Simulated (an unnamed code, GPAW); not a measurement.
# A 6-layer slab of Ti(0001): converging a work function

Aim: the settings at which the work function of a 6-layer slab of Ti(0001) stops moving.

Method: unnamed-code plane waves; slab in vacuum with a dipole correction, relaxation, in the first sound run; inputs show where later runs differ, in GPAW 26.7.0 and the unnamed code.

This is a report of a sequence of runs, with most program output left out.

**1. The starting structure**

The cell holds 6 atoms: 6 Ti. Its edges and angles: a = 2.950 Å, b = 2.950 Å, c = 25.712 Å, α = 90.0°, β = 90.0°, γ = 60.0°. Vacuum lies along c.

**2. Relaxing the atoms**

The atoms are relaxed first, since the surface dipole, and with it the work function, follows the positions of the outer layers. The lowest 3 atoms are held at bulk positions and keep their forces.

input.yaml

```yaml
crystal:
  lattice:
    - [2.95, 0.0, 0.0]
    - [1.475, 2.5547749412, 0.0]
    - [0.0, 0.0, 25.7115]
  atoms:
    - { symbol: Ti, position: [0.6666666667, 0.6666666667, 0.2722517162] }
    - { symbol: Ti, position: [0.0, 0.0, 0.3633510297] }
    - { symbol: Ti, position: [0.6666666667, 0.6666666667, 0.4544503432] }
    - { symbol: Ti, position: [0.0, 0.0, 0.5455496568] }
    - { symbol: Ti, position: [0.6666666667, 0.6666666667, 0.6366489703] }
    - { symbol: Ti, position: [0.0, 0.0, 0.7277482838] }
kpoints:
  mp_grid: { grid: [12, 12, 1] }
hamiltonian:
  xc: pbe
scf:
  occupations: { method: fermi_dirac, width: 0.1 }
efield:
  axis: 3
  dipole_correction: true
  ramp_width: 0.05
relax:
  f_tol: 0.02
  max_steps: 60
  constraints: [{ sites: [0, 1, 2] }]
output:
  write_potential: true
  write_density: true
  volumetric_format: npy
```

Started as:

```
$ dft run input.yaml --threads 4 --pin off --max-ram 8192MiB --backend cpu --events-out ev --progress --plain --runs-dir out
```

The job ended after 13 s (4 threads of Intel Xeon Platinum 8488C (Sapphire Rapids), shared host; peak memory 0.59 GiB).

Step by step:

```
step  energy less that of the first step (eV)  largest force component (eV/Å)
   1                                   0.0000                          0.5402
   2                                  -0.0465                          0.2714
   3                                  -0.0556                          0.0255
   4                                  -0.0558                          0.0025
```

The run keeps the 6 symmetry operations that it works with, so distortions that break them were not tested.

The atoms that moved most (Å):

```
atom     dx     dy      dz  length
 Ti6  0.000  0.000  -0.173   0.173
 Ti4  0.000  0.000  -0.039   0.039
```

The relaxed structure:

```cif
data_structure
_symmetry_space_group_name_H-M 'P 1'
_symmetry_Int_Tables_number 1
_cell_length_a 2.9500
_cell_length_b 2.9500
_cell_length_c 25.7115
_cell_angle_alpha 90.000
_cell_angle_beta 90.000
_cell_angle_gamma 60.000
_cell_volume 193.78
loop_
_atom_site_label
_atom_site_type_symbol
_atom_site_fract_x
_atom_site_fract_y
_atom_site_fract_z
_atom_site_occupancy
Ti1 Ti 0.66667 0.66667 0.27225 1
Ti2 Ti 0.00000 0.00000 0.36335 1
Ti3 Ti 0.66667 0.66667 0.45445 1
Ti4 Ti 0.00000 0.00000 0.54403 1
Ti5 Ti 0.66667 0.66667 0.63676 1
Ti6 Ti 0.00000 0.00000 0.72101 1
```

This step gave:

```yaml
free_energy: -14996.2441 eV
smearing_term_ts: 0.3284 eV
symmetry_operations: 6
upper_work_function: 4.373 eV
lower_work_function: 4.407 eV
dipole_along_the_normal: 0.001434 e·Å
dipole_field: 0.001339 V/Å
vacuum_level_above: 9.674 eV
vacuum_level_below: 9.709 eV
```

Electrostatic potential energy of an electron (with the applied field's), less the Fermi level, planar mean against z:

| z (Å) | electrostatic potential energy of an electron (with the applied field's), less the Fermi level, planar mean (eV) |
| --- | --- |
| 0.0 | 4.39 |
| 0.5 | 4.40 |
| 1.0 | 4.41 |
| 1.5 | 4.41 |
| 2.0 | 4.41 |
| 2.5 | 4.41 |
| 3.0 | 4.40 |
| 3.5 | 4.39 |
| 4.0 | 4.34 |
| 4.5 | 4.19 |
| 5.0 | 3.76 |
| 5.5 | 2.51 |
| 6.0 | -0.757 |
| 6.5 | -8.83 |
| 7.0 | -12.8 |
| 7.5 | -8.27 |
| 8.0 | -0.719 |
| 8.5 | -2.51 |
| 9.0 | -10.5 |
| 9.5 | -12.1 |
| 10.0 | -5.70 |
| 10.5 | -0.459 |
| 11.0 | -5.17 |
| 11.5 | -11.9 |
| 12.0 | -10.9 |
| 12.5 | -3.18 |
| 13.0 | -1.17 |
| 13.5 | -8.54 |
| 14.0 | -12.5 |
| 14.5 | -8.14 |
| 15.0 | -0.726 |
| 15.5 | -2.27 |
| 16.0 | -10.3 |
| 16.5 | -12.2 |
| 17.0 | -6.20 |
| 17.5 | -1.53 |
| 18.0 | -7.75 |
| 18.5 | -12.6 |
| 19.0 | -9.49 |
| 19.5 | -1.33 |
| 20.0 | 2.33 |
| 20.5 | 3.66 |
| 21.0 | 4.14 |
| 21.5 | 4.30 |
| 22.0 | 4.35 |
| 22.5 | 4.36 |
| 23.0 | 4.37 |
| 23.5 | 4.37 |
| 24.0 | 4.37 |
| 24.5 | 4.37 |
| 25.0 | 4.37 |
| 25.5 | 4.38 |

The valence density, planar mean oscillates, so the rows of the table below give means over windows of 2.29 Å about each position, cut where the curve ends. Its maxima inside the range that stand out by 2 % of the span (Å: e/Å³): 7.0: 1.50, 9.3: 1.48, 11.7: 1.50, 14.0: 1.50, 16.4: 1.48, 18.6: 1.50. Its minima: 8.1: 0.191, 10.6: 0.190, 12.9: 0.194, 15.1: 0.181, 17.4: 0.227.

Valence density, planar mean against z; means over each step:

```
z (Å)  valence density, planar mean (e/Å³)
 1.15                               7.9e-6
 3.44                              0.00139
 5.72                                0.262
 8.02                                0.666
10.30                                0.665
12.59                                0.688
14.88                                0.649
17.18                                0.759
19.46                                0.477
21.75                              0.00296
24.04                               1.8e-5
```

The relaxation lowered the energy of the cell by 0.0558 eV.

**3. Plane waves, PBE**

The work function is the vacuum plateau of the electrostatic potential less the Fermi level; a dipole layer lets the two faces have plateaus of their own.

This step: GPAW, PAW setups; slab in vacuum (GPAW 26.7.0).

run.py

```python
import json
import numpy as np
from ase import Atoms
from gpaw import GPAW, PW

slab = Atoms(
    ['Ti', 'Ti', 'Ti', 'Ti', 'Ti', 'Ti'],
    positions=[
        [2.95000, 1.70318, 7.00000],
        [0.00000, 0.00000, 9.34230],
        [2.95000, 1.70318, 11.68460],
        [0.00000, -0.00000, 13.98778],
        [2.95000, 1.70318, 16.37203],
        [-0.00000, -0.00000, 18.53831]],
    cell=[[2.95, 0.0, 0.0], [1.475, 2.55477, 0.0], [0.0, 0.0, 25.7115]],
    pbc=[True, True, False])

slab.calc = GPAW(mode=PW(400), xc='PBE', kpts={'size': (12, 12, 1), 'gamma': True},
                 occupations={'name': 'fermi-dirac', 'width': 0.1}, nbands='140%',
                 convergence={'density': 1e-05}, maxiter=200,
                 poissonsolver={'dipolelayer': 'xy'},
                 symmetry={'tolerance': 1e-3}, txt='slab.txt')
result = {}
energy = slab.get_potential_energy()
fermi = slab.calc.get_fermi_level()
v = slab.calc.get_electrostatic_potential().mean((0, 1)) - fermi
n = slab.calc.get_pseudo_density().mean((0, 1))
L = slab.cell[2, 2]
z = np.arange(len(v)) * L / len(v)
low, high = slab.positions[:, 2].min(), slab.positions[:, 2].max()
below, above = np.interp([low - 4.8, high + 4.8], z, v)
slopes = [np.interp(x, z, np.gradient(v, z)) for x in (low - 4.8, high + 4.8)]
eps = np.array([[slab.calc.get_eigenvalues(k, s) for k in range(len(slab.calc.get_ibz_k_points()))]
                for s in range(slab.calc.get_number_of_spins())]) - fermi
top, bottom = eps[eps < 0].max(), eps[eps > 0].min()
dipole = slab.get_dipole_moment()[2]
print(f'energy {energy:.4f} eV, Fermi level {fermi:.4f} eV, dipole {dipole:.5f} e A')
print(f'potential 4.8 A off the faces, from the Fermi level: lower {below:.4f} eV, upper {above:.4f} eV')
print(f'slope of the potential there: lower {slopes[0]:.5f}, upper {slopes[1]:.5f} eV/A')
print(f'nearest levels on the mesh: {top:.4f} and {bottom:.4f} eV')
print('magnetic moment', round(slab.get_magnetic_moment(), 3))
result.update(energy=energy, fermi=fermi, dipole=dipole, below=below, above=above, slopes=slopes, edges=[top, bottom],
              z=z.tolist(), v=v.tolist(), n=n.tolist(), positions=slab.positions.tolist(),
              forces=slab.get_forces(apply_constraint=False).tolist(), moments=slab.get_magnetic_moments().tolist())
json.dump(result, open('result.json', 'w'))
```

Started as:

```
$ OMP_NUM_THREADS=1 OPENBLAS_NUM_THREADS=1 python run.py
```

This step gave:

```
dipole along the normal                    : 0.001599 e·Å
levels nearest the Fermi level on the mesh : -0.01000, 0.01254 eV from the Fermi level
upper work function                        : 4.375 eV
lower work function                        : 4.412 eV
```

The electrostatic potential energy of an electron (without an applied field's), less the Fermi level, planar mean oscillates, so the rows of the table below give means over windows of 2.36 Å about each position, cut where the curve ends. Its maxima inside the range that stand out by 2 % of the span (Å: eV): 8.1: -0.199, 10.5: -0.389, 12.9: -0.670, 15.2: -0.209, 17.5: -1.36. Its minima: 7.0: -19.6, 9.3: -19.5, 11.7: -19.5, 14.0: -19.3, 16.4: -19.4, 18.5: -19.6.

Table of electrostatic potential energy of an electron (without an applied field's), less the Fermi level, planar mean by z; means over each step:

| z (Å) | electrostatic potential energy of an electron (without an applied field's), less the Fermi level, planar mean (eV) |
| --- | --- |
| 1.18 | 4.41 |
| 3.54 | 4.35 |
| 5.90 | -3.50 |
| 8.26 | -8.32 |
| 10.62 | -8.42 |
| 12.98 | -8.76 |
| 15.34 | -8.07 |
| 17.70 | -9.71 |
| 20.06 | 0.383 |
| 22.42 | 4.35 |
| 24.78 | 4.38 |

The pseudo valence density, planar mean oscillates, so the rows of the table below give means over windows of 2.36 Å about each position, cut where the curve ends. Its maxima inside the range that stand out by 2 % of the span (Å: e/Å³): 7.1: 1.59, 9.4: 1.57, 11.8: 1.55, 13.9: 1.60, 16.3: 1.56, 18.6: 1.55. Its minima: 8.1: 0.191, 10.5: 0.188, 12.9: 0.194, 15.2: 0.180, 17.4: 0.233.

The pseudo valence density, planar mean by z; means over each step:

z (Å), pseudo valence density, planar mean (e/Å³) and a bar:
```
     1.18       0.00 
     3.54       0.00 
     5.90       0.39 ###############
     8.26       0.69 ###########################
    10.62       0.69 ##########################
    12.98       0.71 ###########################
    15.34       0.66 #########################
    17.70       0.78 ##############################
    20.06       0.14 #####
    22.42       0.00 
    24.78       0.00
```

Force by atom:

```
atom  x (eV/Å)  y (eV/Å)  z (eV/Å)   size
 Ti1     0.000     0.000     0.532  0.532
 Ti2     0.000     0.000    -0.558  0.558
 Ti3     0.000     0.000     0.015  0.015
 Ti4     0.000     0.000     0.003  0.003
 Ti5     0.000     0.000    -0.016  0.016
 Ti6     0.000     0.000     0.023  0.023
```

The potential is flat to 0.003 eV/Å where it is read, so the vacuum is wide enough. The geometry is the other program's minimum; here the largest force on a free atom is 0.023 eV/Å.

**4. Cutoff 200**

The cutoff limits how sharply the smooth valence waves can vary, which tells mostly near the atoms.

run.py, as its differences from that of step 3:

```diff
@@ -17,3 +17,3 @@
 
-slab.calc = GPAW(mode=PW(400), xc='PBE', kpts={'size': (12, 12, 1), 'gamma': True},
+slab.calc = GPAW(mode=PW(200), xc='PBE', kpts={'size': (12, 12, 1), 'gamma': True},
                  occupations={'name': 'fermi-dirac', 'width': 0.1}, nbands='140%',
```

The run finished. A setting was moved off its sound value on purpose, so it serves as a test and not as the result.

The fault put into the input: a cutoff under that of the base run: the energy of the cell lies 4.3 eV from the base value (ecut = 200).

Side by side:

```csv
quantity,this run,sound run,difference
upper work function (eV),4.4212,4.3748,0.0463
lower work function (eV),4.4541,4.4116,0.0425
```

The two runs differ clearly in the upper work function: 4.42 eV against 4.37 eV.

**5. Cutoff 300**

run.py, as its differences from that of step 4:

```diff
@@ -17,3 +17,3 @@
 
-slab.calc = GPAW(mode=PW(200), xc='PBE', kpts={'size': (12, 12, 1), 'gamma': True},
+slab.calc = GPAW(mode=PW(300), xc='PBE', kpts={'size': (12, 12, 1), 'gamma': True},
                  occupations={'name': 'fermi-dirac', 'width': 0.1}, nbands='140%',
```

The run finished. A setting was moved off its sound value on purpose, so it serves as a test and not as the result.

The fault put into the input: a cutoff under that of the base run: the energy of the cell lies 1.3 eV from the base value (ecut = 300).

The two runs compared:

```csv
quantity,this run,sound run,difference
upper work function (eV),4.3800,4.3748,0.00515
lower work function (eV),4.4155,4.4116,0.00386
```

**6. Cutoff 700: ecut = 700**

run.py, as its differences from that of step 5:

```diff
@@ -17,3 +17,3 @@
 
-slab.calc = GPAW(mode=PW(300), xc='PBE', kpts={'size': (12, 12, 1), 'gamma': True},
+slab.calc = GPAW(mode=PW(700), xc='PBE', kpts={'size': (12, 12, 1), 'gamma': True},
                  occupations={'name': 'fermi-dirac', 'width': 0.1}, nbands='140%',
```

Numbers from this step:

- dipole along the normal: 0.001552 e·Å
- levels nearest the Fermi level on the mesh: -0.01034, 0.01270 eV from the Fermi level
- upper work function: 4.372 eV
- lower work function: 4.409 eV

The electrostatic potential energy of an electron (without an applied field's), less the Fermi level, planar mean oscillates, so the rows of the table below give means over windows of 2.33 Å about each position, cut where the curve ends. Its maxima inside the range that stand out by 2 % of the span (Å: eV): 8.2: -0.188, 10.5: -0.381, 12.9: -0.665, 15.2: -0.185, 17.4: -1.36. Its minima: 7.0: -19.7, 9.3: -19.5, 11.7: -19.4, 14.0: -19.4, 16.4: -19.4, 18.5: -19.4.

Table of electrostatic potential energy of an electron (without an applied field's), less the Fermi level, planar mean by z; means over each step:

```csv
z (Å),"electrostatic potential energy of an electron (without an applied field's), less the Fermi level, planar mean (eV)"
1.17,4.41
3.50,4.35
5.83,-2.69
8.16,-8.17
10.48,-8.28
12.82,-8.66
15.14,-7.91
17.48,-9.82
19.80,-1.80
22.13,4.33
24.46,4.37
```

The pseudo valence density, planar mean oscillates, so the rows of the table below give means over windows of 2.25 Å about each position, cut where the curve ends. Its maxima inside the range that stand out by 2 % of the span (Å: e/Å³): 7.1: 1.59, 9.3: 1.62, 11.7: 1.61, 14.0: 1.63, 16.4: 1.62, 18.5: 1.60. Its minima: 8.2: 0.191, 10.4: 0.190, 12.9: 0.195, 15.1: 0.182, 17.5: 0.229.

Table of pseudo valence density, planar mean by z; means over each step:

z (Å), pseudo valence density, planar mean (e/Å³) and a bar:
```
     1.12       0.00 
     3.38       0.00 
     5.62       0.19 ########
     7.88       0.66 ############################
    10.12       0.67 ############################
    12.38       0.69 #############################
    14.62       0.68 ############################
    16.88       0.72 ##############################
    19.12       0.62 ##########################
    21.38       0.01 
    23.62       0.00
```

Force by atom:

```csv
atom,x (eV/Å),y (eV/Å),z (eV/Å),size
Ti1,0.000,0.000,0.524,0.524
Ti2,0.000,0.000,-0.555,0.555
Ti3,0.000,0.000,0.016,0.016
Ti4,0.000,0.000,0.002,0.002
Ti5,0.000,0.000,-0.011,0.011
Ti6,0.000,0.000,0.022,0.022
```

The upper face's work function is 4.372 eV, against 4.375 eV in the first plane-wave PBE run at this geometry.

**7. K mesh 4×4**

The mesh in the plane samples the bands: a metal's Fermi level needs it dense, and band edges must lie on it.

run.py, as its differences from that of step 6:

```diff
@@ -17,3 +17,3 @@
 
-slab.calc = GPAW(mode=PW(700), xc='PBE', kpts={'size': (12, 12, 1), 'gamma': True},
+slab.calc = GPAW(mode=PW(400), xc='PBE', kpts={'size': (4, 4, 1), 'gamma': True},
                  occupations={'name': 'fermi-dirac', 'width': 0.1}, nbands='140%',
```

The run finished with changed settings (kpts = [4, 4]); it serves as a test.

The two runs compared:

```
                quantity  this run  sound run  difference
upper work function (eV)    4.3836     4.3748     0.00876
lower work function (eV)    4.3725     4.4116     -0.0391
```

One result that differs is the lower work function, 4.37 eV against 4.41 eV.

**8. K mesh 7×7**

run.py, as its differences from that of step 7:

```diff
@@ -17,3 +17,3 @@
 
-slab.calc = GPAW(mode=PW(400), xc='PBE', kpts={'size': (4, 4, 1), 'gamma': True},
+slab.calc = GPAW(mode=PW(400), xc='PBE', kpts={'size': (7, 7, 1), 'gamma': True},
                  occupations={'name': 'fermi-dirac', 'width': 0.1}, nbands='140%',
```

The run finished with changed settings (kpts = [7, 7]); it serves as a test.

Side by side:

```csv
quantity,this run,sound run,difference
upper work function (eV),4.3871,4.3748,0.0122
lower work function (eV),4.4178,4.4116,0.00616
```

**9. K mesh 18×18: kpts = [18, 18]**

run.py, as its differences from that of step 8:

```diff
@@ -17,3 +17,3 @@
 
-slab.calc = GPAW(mode=PW(400), xc='PBE', kpts={'size': (7, 7, 1), 'gamma': True},
+slab.calc = GPAW(mode=PW(400), xc='PBE', kpts={'size': (18, 18, 1), 'gamma': True},
                  occupations={'name': 'fermi-dirac', 'width': 0.1}, nbands='140%',
```

Numbers from this step:

```
dipole along the normal                    : 0.001596 e·Å
levels nearest the Fermi level on the mesh : -0.01581, 0.004153 eV from the Fermi level
upper work function                        : 4.374 eV
lower work function                        : 4.410 eV
```

The upper face's work function is 4.374 eV, against 4.375 eV in the first plane-wave PBE run at this geometry.

(Continued in part 2 of 2.)

[Logs are printed without paths, hosts, clocks, repeated set-up lines and the standing remarks that a program may print on its own settings, such as how far it seeks lower states.]

[Hosts, paths, dates, database ids (printed as entryN), source tags and the programs' standing remarks are cut or masked in the printed files.]
